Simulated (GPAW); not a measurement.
# K K-edge XANES of KMgF3 (Pm-3m)

What does one-electron theory with a core hole give for the K K edge of KMgF3 (Pm-3m)?

Calculated with GPAW 26.7.0; X-ray absorption from dipole matrix elements to empty bands, plane-wave PAW LDA.

## 1. Set-up

It takes space group Pm-3m (No. 221, cubic). Conventional cell: a = 3.986 Å, b = 3.986 Å, c = 3.986 Å, α = 90.00°, β = 90.00°, γ = 90.00°. Nearest to K lie 12 F at 2.82 Å. Mg has 6 F at 1.99 Å nearest. Nearest to F lie 2 Mg at 1.99 Å and 4 K at 2.82 Å. Farther neighbours and most contacts between anions are not listed.

As a file:

```xyz
5
Lattice="3.9859 0.0000 0.0000 0.0000 3.9859 0.0000 0.0000 0.0000 3.9859" Properties=species:S:1:pos:R:3 pbc="T T T"
K     1.9929    1.9929    1.9929
Mg    0.0000    0.0000    0.0000
F     0.0000    0.0000    1.9929
F     0.0000    1.9929    0.0000
F     1.9929    0.0000    0.0000
```

## 2. Ground state of the crystal

The ground state comes first: it tells whether the system has a gap, which decides how the excited electron is treated.

Contents of scf.py:

```python
import numpy as np
from ase import Atoms
from ase.parallel import parprint, paropen
from gpaw import GPAW, PW, FermiDirac, Mixer, MixerDif, setup_paths
from gpaw.test import gen
setup_paths.insert(0, '.')
gen('K', name='nch1s', xcname='LDA', corehole=(1, 0, 0), write_xml=True)
from gpaw.mpi import world
world.barrier()

atoms = Atoms('KMgF3',
    cell=[[3.9859, 0, 0],
     [0, 3.9859, 0],
     [0, 0, 3.9859]],
    scaled_positions=[[0.5, 0.5, 0.5],
     [0, 0, 0],
     [0, 0, 0.5],
     [0, 0.5, 0],
     [0.5, 0, 0]],
    pbc=True)
atoms.calc = calc = GPAW(legacy_gpaw=True, mode=PW(500, force_complex_dtype=True), xc='LDA', setups={0: 'nch1s'},
    kpts={'size': (6, 6, 6), 'gamma': True}, occupations=FermiDirac(0.05),
    charge=0, mixer=Mixer(0.1, 5, 50), maxiter=150,
    convergence={'density': 0.0001, 'eigenstates': 1e-6}, txt='scf.txt')
energy = atoms.get_potential_energy() + calc.get_reference_energy()
ef = calc.get_fermi_level()
out = dict(energy=energy, fermi=ef, forces=atoms.get_forces().tolist())
parprint(f'all-electron energy {energy:.4f} eV, Fermi level {ef:.4f} eV')
ev = np.array([[calc.get_eigenvalues(k, s) for k in range(len(calc.get_ibz_k_points()))] for s in range(calc.get_number_of_spins())])
out['homo'], out['lumo'], out['counts'] = ev[ev < ef].max(), ev[ev > ef].min(), sorted(set((ev < ef).sum((0, 2)).tolist()))
out['filled'] = (ev[:, 0] < ef).sum(1).tolist()
import json
with paropen('out.json', 'w') as f:
    json.dump(out, f)
```

Launch:

```sh
$ OMP_NUM_THREADS=1 mpirun -n 4 gpaw python scf.py
```

Numbers of over 12 decimals in the logs are rounded to 6 here.

Log:

```text
Input parameters:
  convergence: {density: 0.0001,
                eigenstates: 1e-06}
  kpts: {gamma: True,
         size: (6, 6, 6)}
  maxiter: 150
  mixer: {backend: pulay,
          beta: 0.1,
          method: separate,
          nmaxold: 5,
          weight: 50}
  mode: {ecut: 500.0,
         force_complex_dtype: True,
         name: pw}
  occupations: {fixmagmom: False,
                name: fermi-dirac,
                width: 0.05}
  setups: {0: nch1s}

Initialize ...

[... PAW data sets ...]

Reference energy: -29864.776379  # eV

Spin-paired calculation

[... convergence settings ...]
Symmetries present (total): 48
  [... symmetry matrices ...]

216 k-points: 6 x 6 x 6 Monkhorst-Pack grid + [1/12,1/12,1/12]
20 k-points in the irreducible part of the Brillouin zone
       k-points in crystal coordinates                weights
   0:     0.00000000    0.00000000    0.00000000          1/216
   1:     0.16666667    0.00000000    0.00000000          6/216
   2:     0.16666667    0.16666667    0.00000000         12/216
   3:     0.16666667    0.16666667    0.16666667          8/216
   4:     0.33333333    0.00000000    0.00000000          6/216
   5:     0.33333333    0.16666667    0.00000000         24/216
   6:     0.33333333    0.16666667    0.16666667         24/216
   7:     0.33333333    0.33333333    0.00000000         12/216
   8:     0.33333333    0.33333333    0.16666667         24/216
   9:     0.33333333    0.33333333    0.33333333          8/216
          ...
  19:     0.50000000    0.50000000    0.50000000          1/216

Wave functions: Plane wave expansion
  Cutoff energy: 500.000 eV
  Number of coefficients (min, max): 1575, 1640
  Pulay-stress correction: 0.000000 eV/Ang^3 (de/decut=0.000000)
  Using FFTW library
  Wavefunction extrapolation:
    Improved wavefunction reuse through dual PAW basis

Occupation numbers: Fermi-Dirac:
  width: 0.0500  # eV

Eigensolver
   Davidson(niter=2)

Densities:
  Coarse grid: 21*21*21 grid
  Fine grid: 42*42*42 grid
  Total Charge: 0.000000

Density mixing:
  Method: separate
  Backend: pulay
  Linear mixing parameter: 0.1
  old densities: 5
  Width of damping distribution: 1.1
  Damping of long wavelength oscillations: 50

[... Hamiltonian set-up ...]
Number of atoms: 5
Number of atomic orbitals: 25
Number of bands in calculation: 25
Number of valence electrons: 40
Bands to converge: occupied

... initialized

Initializing position-dependent things.

Density initialized from atomic densities
Creating initial wave functions:
  25 bands from LCAO basis set

Positions:
   0 K      1.992950    1.992950    1.992950    ( 0.0000,  0.0000,  0.0000)
   1 Mg     0.000000    0.000000    0.000000    ( 0.0000,  0.0000,  0.0000)
   2 F      0.000000    0.000000    1.992950    ( 0.0000,  0.0000,  0.0000)
   3 F      0.000000    1.992950    0.000000    ( 0.0000,  0.0000,  0.0000)
   4 F      1.992950    0.000000    0.000000    ( 0.0000,  0.0000,  0.0000)

Unit cell:
           periodic     x           y           z      points  spacing
  1. axis:    yes    3.985900    0.000000    0.000000    21     0.1898
  2. axis:    yes    0.000000    3.985900    0.000000    21     0.1898
  3. axis:    yes    0.000000    0.000000    3.985900    21     0.1898

  Lengths:   3.985900   3.985900   3.985900
  Angles:   90.000000  90.000000  90.000000

Effective grid spacing dv^(1/3) = 0.1898

iter:   1   -27.972765
iter:   2   -27.386605   -1.00  -1.27
iter:   3   -26.731446   -0.81  -1.36
iter:   4   -26.758593   -1.27  -1.56
iter:   5   -26.701400   -1.82  -1.84
iter:   6   -26.698575   -2.83  -2.58
iter:   7   -26.696315c  -4.01  -2.71
iter:   8   -26.697091c  -2.94  -2.93
iter:   9   -26.695928c  -3.35  -2.93
iter:  10   -26.695664c  -4.73  -3.28
iter:  11   -26.695664c  -5.64  -4.18c
iter:  12   -26.695664c  -6.41c -4.63c

Converged after 12 iterations.

Dipole moment: (-0.000000, -0.000000, -0.000000) |e|*Ang

Energy contributions relative to reference atoms: (reference = -29864.776379)

Kinetic:        +17.998674
Potential:      -16.503418
External:        +0.000000
XC:             -28.067692
Entropy (-ST):   -0.000000
Local:           -0.123229
SIC:             +0.000000
--------------------------
Free energy:    -26.695664
Extrapolated:   -26.695664

Showing only first 2 kpts
 Kpt  Band  Eigenvalues  Occupancy
  0    18     -0.18417    2.00000
  0    19     -0.18409    2.00000
  0    20      7.10591    0.00000
  0    21      9.92717    0.00000

  1    18     -0.23899    2.00000
  1    19     -0.23890    2.00000
  1    20      7.59614    0.00000
  1    21     10.21642    0.00000

Fermi level: 2.44740

Gap: 6.968 eV
Transition (v -> c):
  (s=0, k=19, n=19, [0.50, 0.50, 0.50]) -> (s=0, k=0, n=20, [0.00, 0.00, 0.00])
Direct/indirect transitions are different
Direct gap: 7.290 eV
Transition at: (s=0, k=0, n=19, [0.00, 0.00, 0.00])

Forces in eV/Ang:
  0 K     0.00000    0.00000    0.00000
  1 Mg    0.00000   -0.00000    0.00000
  2 F     0.00000    0.00000    0.00000
  3 F     0.00000    0.00000    0.00000
  4 F     0.00000    0.00000    0.00000
Scalar-relativistic atomic LDA calculation for K (Potassium, Z=19)
Core hole in 1s state (1s occupation: 2.0)
600 radial gridpoints.
|------------------------------------------------|
|------------------------------------------------|
[... the atom generator's iteration count ...]

Energy contributions:
-------------------------
Kinetic:     +603.629459
XC:           -31.781403
Potential:  -1172.356607
-------------------------
Total:       -600.508551

state      eigenvalue         ekin         rmax
-----------------------------------------------
1s^2.0 :  -129.023652   173.465960        0.053
2s^2.0 :   -12.943555    28.374506        0.319
2p^6.0 :   -10.290743    27.445434        0.263
3s^2.0 :    -1.292727     5.171372        1.076
3p^6.0 :    -0.692304     4.089400        1.153
4s^1.0 :    -0.089213     0.396780        4.027
-----------------------------------------------
(units: Bohr and Hartree)

Generating PAW setup
Kinetic energy of the core from tauc = 570.654399
Cutoffs:
rc(s)=2.120
rc(p)=2.090
rc(d)=1.770
rc(vbar)=2.070
rc(comp)=2.090
rc(nct)=2.120

Kinetic energy of the core states: 568.353535
Charge: 0.0
Core electrons: 10.0
Valence electrons: 9.0
Pseudo-core charge: 0.000523
Shape function alpha=2.289
Pseudo-electron charge 7.262086
state    eigenvalue         norm
--------------------------------
3s(2) :    -1.292727     0.968078
4s(1) :    -0.089213     0.996153
3p(6) :    -0.692304     0.721542
*p    :     0.307696
*d    :     0.000000
--------------------------------

Diagonalizing with gridspacing h=0.050

state   all-electron     PAW
-------------------------------
3s:      -1.292727    -1.293301
3p:      -0.692304    -0.693571
*d:                    0.006385
*f:                    0.053587
-------------------------------
all-electron energy -29891.4720 eV, Fermi level 2.4474 eV
```

Wall time 6.4 s (4 MPI ranks of Intel Xeon Platinum 8375C at 2.90GHz (Ice Lake), shared host); peak memory 0.18 GiB; 24 s of CPU time.

The mesh shows a gap of 6.97 eV, so the hole is first treated in a charged cell, without the excited electron.

## 3. Spectrum without a core hole, K atom 1

Without a hole the spectrum is the empty density of states of the right symmetry on the absorber, weighted by matrix elements. It needs only the small cell and serves as the baseline. The data set with a hole of occupation 0 only carries the core orbital.

The absorber has 12 F at 2.82 Å (cuboctahedral, site symmetry m-3m).

Contents of xas.py:

```python
import numpy as np
from ase import Atoms
from ase.parallel import parprint, paropen
from gpaw import GPAW, PW, FermiDirac, Mixer, MixerDif, setup_paths
from gpaw.test import gen
setup_paths.insert(0, '.')
gen('K', name='nch1s', xcname='LDA', corehole=(1, 0, 0), write_xml=True)
from gpaw.mpi import world
world.barrier()

atoms = Atoms('KMgF3',
    cell=[[3.9859, 0, 0],
     [0, 3.9859, 0],
     [0, 0, 3.9859]],
    scaled_positions=[[0.5, 0.5, 0.5],
     [0, 0, 0],
     [0, 0, 0.5],
     [0, 0.5, 0],
     [0.5, 0, 0]],
    pbc=True)
atoms.calc = calc = GPAW(legacy_gpaw=True, mode=PW(500, force_complex_dtype=True), xc='LDA', setups={0: 'nch1s'},
    kpts={'size': (6, 6, 6), 'gamma': True}, occupations=FermiDirac(0.02),
    charge=0, mixer=Mixer(0.1, 5, 50), maxiter=150,
    convergence={'density': 0.0001, 'eigenstates': 1e-6}, txt='scf.txt')
energy = atoms.get_potential_energy() + calc.get_reference_energy()
ef = calc.get_fermi_level()
out = dict(energy=energy, fermi=ef, forces=atoms.get_forces().tolist())
parprint(f'all-electron energy {energy:.4f} eV, Fermi level {ef:.4f} eV')
ev = np.array([[calc.get_eigenvalues(k, s) for k in range(len(calc.get_ibz_k_points()))] for s in range(calc.get_number_of_spins())])
out['homo'], out['lumo'], out['counts'] = ev[ev < ef].max(), ev[ev > ef].min(), sorted(set((ev < ef).sum((0, 2)).tolist()))
out['filled'] = (ev[:, 0] < ef).sum(1).tolist()

from ase.units import Ha
from gpaw.xas import dipole_matrix_elements
nb = int(calc.get_number_of_electrons() / 2) + 41
top, nb = nb, nb + 8 + nb // 12
nscf = calc.fixed_density(kpts={'size': (6, 6, 6), 'gamma': True}, nbands=nb,
    convergence={'bands': top, 'eigenstates': 5e-3}, maxiter=60, txt='nscf.txt')
cell = atoms.cell.array
ops = [cell.T @ U.T @ np.linalg.inv(cell.T) for U in nscf.wfs.kd.symmetry.op_scc]
filled = [20]  # bands filled in the ground state, by spin
E = np.arange(-25, 34, 0.1)
fwhm = np.interp(E, [4, 25], [0.9, 3.5])
Y, X, zero, highest = 0, 0, 1e9, 1e9
for spin in range(nscf.get_number_of_spins()):
    wfs = nscf.wfs
    mine = wfs.bd.get_slice()  # this rank's bands
    A = dipole_matrix_elements(wfs.setups[0])
    eps = np.zeros((wfs.kd.nibzkpts, nb))
    d = np.zeros((3, A.shape[1], wfs.kd.nibzkpts, nb), complex)
    for kpt in wfs.kpt_u:
        if kpt.s == spin and 0 in kpt.P_ani:
            eps[kpt.k, mine] = kpt.eps_n * Ha
            d[:, :, kpt.k, mine] = (kpt.weight * wfs.nspins / 2) ** 0.5 * np.inner(A, kpt.P_ani[0])
    world.sum(eps)
    world.sum(d)
    T = np.einsum('amkn,bmkn->abkn', d, d.conj()).real
    T = sum(np.einsum('ai,ijkn,bj->abkn', R, T, R) for R in ops) / len(ops)
    empty = np.ones_like(eps, bool) & (np.arange(nb) >= filled[spin])
    zero, highest = min(zero, eps[empty].min()), min(highest, eps[:, top - 1].min())
    lines = [(eps, T, empty)] if spin == 0 else lines + [(eps, T, empty)]
for eps, T, empty in lines:
    f = np.einsum('aakn->akn', T).reshape(3, -1)
    x = eps.ravel() - zero
    w = np.interp(x, E, fwhm) / 2.35482
    g = np.exp(-0.5 * ((E[:, None] - x) / w) ** 2) / (w * (2 * np.pi) ** 0.5)
    Y = Y + (f * empty.ravel()) @ g.T
    X = X + (f * ~empty.ravel()) @ g.T
out.update(E=E.round(2).tolist(), xas=Y.tolist(), xes=X.tolist(), zero=zero, valid=highest - zero, nk=len(eps), nb=nb)
for i in range(0, len(E), 10):
    parprint(f'{E[i]:7.2f}', *(f'{v:10.3e}' for v in Y[:, i]))
import json
with paropen('out.json', 'w') as f:
    json.dump(out, f)
```

Launch:

```sh
$ OMP_NUM_THREADS=1 mpirun -n 4 gpaw python xas.py
```

Log:

```text
Input parameters:
  convergence: {density: 0.0001,
                eigenstates: 1e-06}
  kpts: {gamma: True,
         size: (6, 6, 6)}
  maxiter: 150
  mixer: {backend: pulay,
          beta: 0.1,
          method: separate,
          nmaxold: 5,
          weight: 50}
  mode: {ecut: 500.0,
         force_complex_dtype: True,
         name: pw}
  occupations: {fixmagmom: False,
                name: fermi-dirac,
[...]
*p    :     0.307696
*d    :     0.000000
--------------------------------

Diagonalizing with gridspacing h=0.050

state   all-electron     PAW
-------------------------------
3s:      -1.292727    -1.293301
3p:      -0.692304    -0.693571
*d:                    0.006385
*f:                    0.053587
-------------------------------
all-electron energy -29891.4720 eV, Fermi level 2.4474 eV
[...]
32.00  1.007e-06  1.007e-06  1.007e-06
  33.00  1.386e-06  1.386e-06  1.386e-06
[key lines of the parts left out:]
Converged after 12 iterations.
Dipole moment: (-0.000000, -0.000000, -0.000000) |e|*Ang
Free energy:    -26.695664
Fermi level: 2.44740
```

It took 11 s on 4 MPI ranks; peak memory 0.22 GiB.

The K K spectrum, K atom 1, no core hole (energy from the lowest empty level; intensity scaled to a mean of 1 over the first 20 eV):

| E (eV) | intensity |
| --- | --- |
| -2.0 | 0.00 |
| -1.5 | 0.00 |
| -1.0 | 0.00 |
| -0.5 | 0.00 |
| 0.0 | 0.01 |
| 0.5 | 0.03 |
| 1.0 | 0.06 |
| 1.5 | 0.12 |
| 2.0 | 0.25 |
| 2.5 | 0.33 |
| 3.0 | 0.66 |
| 3.5 | 1.01 |
| 4.0 | 0.92 |
| 4.5 | 0.69 |
| 5.0 | 0.64 |
| 5.5 | 0.64 |
| 6.0 | 0.57 |
| 6.5 | 0.57 |
| 7.0 | 0.73 |
| 7.5 | 1.10 |
| 8.0 | 1.67 |
| 8.5 | 2.30 |
| 9.0 | 2.82 |
| 9.5 | 3.01 |
| 10.0 | 2.66 |
| 10.5 | 2.01 |
| 11.0 | 1.43 |
| 11.5 | 1.02 |
| 12.0 | 0.74 |
| 12.5 | 0.58 |
| 13.0 | 0.52 |
| 13.5 | 0.50 |
| 14.0 | 0.49 |
| 14.5 | 0.51 |
| 15.0 | 0.61 |
| 15.5 | 0.79 |
| 16.0 | 1.02 |
| 16.5 | 1.25 |
| 17.0 | 1.41 |
| 17.5 | 1.45 |
| 18.0 | 1.37 |
| 18.5 | 1.21 |
| 19.0 | 1.01 |
| 19.5 | 0.83 |
| 20.0 | 0.71 |
| 20.5 | 0.66 |
| 21.0 | 0.68 |
| 21.5 | 0.74 |
| 22.0 | 0.82 |
| 22.5 | 0.88 |
| 23.0 | 0.90 |
| 23.5 | 0.87 |
| 24.0 | 0.80 |
| 24.5 | 0.71 |
| 25.0 | 0.61 |
| 25.5 | 0.52 |
| 26.0 | 0.45 |
| 26.5 | 0.38 |
| 27.0 | 0.33 |
| 27.5 | 0.29 |
| 28.0 | 0.26 |
| 28.5 | 0.25 |
| 29.0 | 0.27 |
| 29.5 | 0.32 |
| 30.0 | 0.39 |
| 30.5 | 0.48 |
| 31.0 | 0.59 |
| 31.5 | 0.72 |

Main maxima below 30 eV (height): 3.6 eV (1.03), 9.4 eV (3.01), 17.4 eV (1.45) and 22.9 eV (0.90). A K edge sees empty p states on the absorber.

The same matrix elements for filled bands give the K K emission of K atom 1 (ground-state approximation; energy from the lowest empty level, largest value 1):

| E (eV) | emission |
| --- | --- |
| -24.00 | 0.00 |
| -23.25 | 0.00 |
| -22.50 | 0.00 |
| -21.75 | 0.00 |
| -21.00 | 0.00 |
| -20.25 | 0.00 |
| -19.50 | 0.00 |
| -18.75 | 0.00 |
| -18.00 | 0.00 |
| -17.25 | 0.00 |
| -16.50 | 0.33 |
| -15.75 | 0.94 |
| -15.00 | 0.07 |
| -14.25 | 0.00 |
| -13.50 | 0.00 |
| -12.75 | 0.00 |
| -12.00 | 0.00 |
| -11.25 | 0.00 |
| -10.50 | 0.00 |
| -9.75 | 0.00 |
| -9.00 | 0.01 |
| -8.25 | 0.02 |
| -7.50 | 0.01 |
| -6.75 | 0.00 |
| -6.00 | 0.00 |
| -5.25 | 0.00 |
| -4.50 | 0.00 |
| -3.75 | 0.00 |
| -3.00 | 0.00 |
| -2.25 | 0.00 |
| -1.50 | 0.00 |
| -0.75 | 0.00 |
| 0.00 | 0.00 |
| 0.75 | 0.00 |
| 1.50 | 0.00 |
| 2.25 | 0.00 |
| 3.00 | 0.00 |

Emission maxima: -16.0 eV (1.00).

## 4. Reference energy of the supercell

The photon energy needs a difference of total energies, so the cell and mesh of the coming hole run are first run without a hole.

Changes to scf.py since step 2:

```diff
@@ -10,14 +10,19 @@
 
-atoms = Atoms('KMgF3',
-    cell=[[3.9859, 0, 0],
-     [0, 3.9859, 0],
-     [0, 0, 3.9859]],
-    scaled_positions=[[0.5, 0.5, 0.5],
+atoms = Atoms('K2Mg2F6',
+    cell=[[3.9859, 0, 3.9859],
+     [0, 3.9859, 3.9859],
+     [-3.9859, 0, 3.9859]],
+    scaled_positions=[[0.25, 0.5, 0.75],
+     [0.75, 0.5, 0.25],
      [0, 0, 0],
-     [0, 0, 0.5],
-     [0, 0.5, 0],
-     [0.5, 0, 0]],
+     [0.5, 0, 0.5],
+     [0.25, 0, 0.25],
+     [0.75, 0, 0.75],
+     [0.75, 0.5, 0.75],
+     [0.25, 0.5, 0.25],
+     [0.25, 0, 0.75],
+     [0.75, 0, 0.25]],
     pbc=True)
 atoms.calc = calc = GPAW(legacy_gpaw=True, mode=PW(500, force_complex_dtype=True), xc='LDA', setups={0: 'nch1s'},
-    kpts={'size': (6, 6, 6), 'gamma': True}, occupations=FermiDirac(0.05),
+    kpts={'size': (5, 5, 5), 'gamma': True}, occupations=FermiDirac(0.02),
     charge=0, mixer=Mixer(0.1, 5, 50), maxiter=150,
```

Launch:

```sh
$ OMP_NUM_THREADS=1 mpirun -n 4 gpaw python scf.py
```

Log:

```text
Input parameters:
  convergence: {density: 0.0001,
                eigenstates: 1e-06}
  kpts: {gamma: True,
         size: (5, 5, 5)}
  maxiter: 150
  mixer: {backend: pulay,
          beta: 0.1,
          method: separate,
          nmaxold: 5,
          weight: 50}
  mode: {ecut: 500.0,
         force_complex_dtype: True,
         name: pw}
  occupations: {fixmagmom: False,
                name: fermi-dirac,
[...]
3s(2) :    -1.292727     0.968078
4s(1) :    -0.089213     0.996153
3p(6) :    -0.692304     0.721542
*p    :     0.307696
*d    :     0.000000
--------------------------------

Diagonalizing with gridspacing h=0.050

state   all-electron     PAW
-------------------------------
3s:      -1.292727    -1.293301
3p:      -0.692304    -0.693571
*d:                    0.006385
*f:                    0.053587
-------------------------------
all-electron energy -59782.9271 eV, Fermi level 2.4466 eV
[key lines of the parts left out:]
Converged after 12 iterations.
Dipole moment: (-0.000000, -0.000000, -0.000000) |e|*Ang
Free energy:    -53.374375
Fermi level: 2.44658
```

The job ended after 13 s (4 MPI ranks; peak memory 0.22 GiB).

Reference energy: -59782.927 eV with the cores included.

[end of part 1 of 3]

[Banner, clock and machine lines of the logs are left out without a mark of their own.]

[Logs are printed without paths, hosts, clocks, repeated set-up lines and the standing remarks that a program may print on its own settings, such as how far it seeks lower states.]

[Hosts, paths, dates, database ids (printed as entryN), source tags and the programs' standing remarks are cut or masked in the printed files.]

[Lists of maxima count a maximum above −3 eV only where it reaches 4 % of the highest in the window and stands out from its surroundings by 2 % of it (1.5 % where it reaches 55 %); shoulders and weaker maxima are passed over, and of the rest the first, up to two pre-edge ones and the few strongest are named.]
